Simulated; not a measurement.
Entries from a set of simulations; values are calculated unless marked as measured.

### VFeGe2: relaxing a made-up structure

The structure is tetragonal, space group P4/nmm (No. 129). Conventional cell: a = 3.602 Å, b = 3.602 Å, c = 8.799 Å, α = 90.00°, β = 90.00°, γ = 90.00°. Nearest to Ge lie 4 Ge at 2.55 Å and 4 V at 2.65 Å. Ge has 4 Fe at 2.47 Å and 4 V at 2.66 Å nearest. Nearest to Fe lie 4 Ge at 2.47 Å and 4 Fe at 2.55 Å. V has 8 Ge at 2.65 to 2.66 Å nearest. Farther neighbours are not listed.

- method: DFT, PBE, plane-wave PAW, files of the set soft_1, scalar-relativistic, ferromagnetic start, cell and ions relaxed at zero pressure; PAW set soft_1 (and 1 further level or step)
- program: unnamed code
- settings of one run: cutoff 420 eV, 7×7×3 k-mesh, Fermi-Dirac occupations, smearing width 0.05 eV, collinear spin, PAW set soft 1, starting moments 0 0 0 0 3 3 2 2 μB
- cost: 2 runs, 61 s in all on 4 threads of AMD EPYC 9R14 (Zen 4), shared host (the runs of this entry)
- notes: The run is spin-polarised, with a total moment of 6.04 μB a cell (absolute 6.62). Bands cross the Fermi level, so it is a metal or semimetal at this level.
- space group, relaxed: P4/nmm
- conventional cell: a = 3.602, b = 3.602, c = 8.799 Å; α = 90.0°, β = 90.0°, γ = 90.0°
- volume per atom: 14.27 Å³ (guess 15.05)
- total moment: 6.04 μB in the cell of 8 atoms

VFeGe2 relaxes to P4/nmm with a = 3.602, b = 3.602 and c = 8.799 Å. The guessed volume was 5 % too large.

[Hosts, paths, dates, database ids (printed as entryN), source tags and the programs' standing remarks are cut or masked in the printed files.]
